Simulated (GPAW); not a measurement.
## CN in line between two Sb chains: current against bias, fitted and tested on a withheld row

System: CN in line between two Sb chains, 8 Sb, 1 C and 1 N in the cell. Cell as run: a = 9.000, b = 9.000, c = 24.346 Å, angles 90.0, 90.0, 90.0°, 10 atoms. From the study “CN in line between two Sb chains: transmission at several levels”.

Method: GPAW LCAO, PAW setups; Landauer transmission from Green's functions with principal layers (ASE), zero bias; GPAW LCAO, PAW setups; Landauer transmission from Green's functions with principal layers (ASE), zero bias (GPAW 26.7.0). Settings shared by all rows: DZP basis, PBE, grid spacing 0.18 Å, smearing width 0.1 eV, energies (-2, 2, 0.05) eV, broadening 0.0001 eV, 1×1×3 SCF mesh, 20 k-points along the leads, period 5.5 Å, temperature 200 K. The geometry was built from estimated bond lengths and not relaxed, so the numbers describe this model structure. The run had no spin polarisation, so a magnetic state, which chains and small molecules with open shells often have, wasn't tested. Spin-orbit coupling is left out, which matters for the heavy atoms here. The currents use the zero-bias T(E) throughout, which holds only while the bias is small against the distance to the nearest feature.

Current through one cell, from the zero-bias transmission. not self-consistent under bias; the bias window is split evenly.

The table, with one value held back:

| bias (V) | current (μA) |
| --- | --- |
| 0.1 | 14.8 |
| 0.2 | 29.5 |
| 0.5 | 73.5 |
| 1 | 145.1 |
| 1.5 | ? |
| 2 | 273.7 |

Q: Choose a law, fit it, and give the withheld current (bias = 1.5 V).

**Law.** With a transmission fixed at zero bias and a window split evenly, the current is odd in the bias: the first term is the conductance and the next ones follow the change of the transmission across the window. In symbols, I = c1 V + c3 V³ + c5 V⁵, with current in μA.

**Fit.** Least squares on 5 rows gives c1 = 147.638, c3 = -2.4868 and c5 = -0.05256.

| bias (V) | computed | fit | computed − fit |
| --- | --- | --- | --- |
| 0.1 | 14.8 | 14.76 | 0.04 |
| 0.2 | 29.5 | 29.51 | -0.01 |
| 0.5 | 73.5 | 73.51 | -0.01 |
| 1 | 145.1 | 145.10 | 0.00 |
| 2 | 273.7 | 273.70 | 0.00 |

In this fit the linear term is a conductance of 1.91 G₀ (G₀ = 77.48 μS).

**Prediction.** At bias = 1.5 V the law predicts 212.66 μA. The computed value is 212.6 μA, within one unit of its last digit of the prediction. The row lies between fitted rows, so this is an interpolation. The miss is of the size of the rounding of the printed values.

Cost of the run (GPAW, transmission, PBE, LCAO, Sb8CN, 10 atoms, k-mesh 1×1×3, basis dzp, transverse mesh 1×1): 37 s of wall time on 1 thread of Arm Neoverse V2, shared host.

[Hosts, paths, dates, database ids (printed as entryN), source tags and the programs' standing remarks are cut or masked in the printed files.]
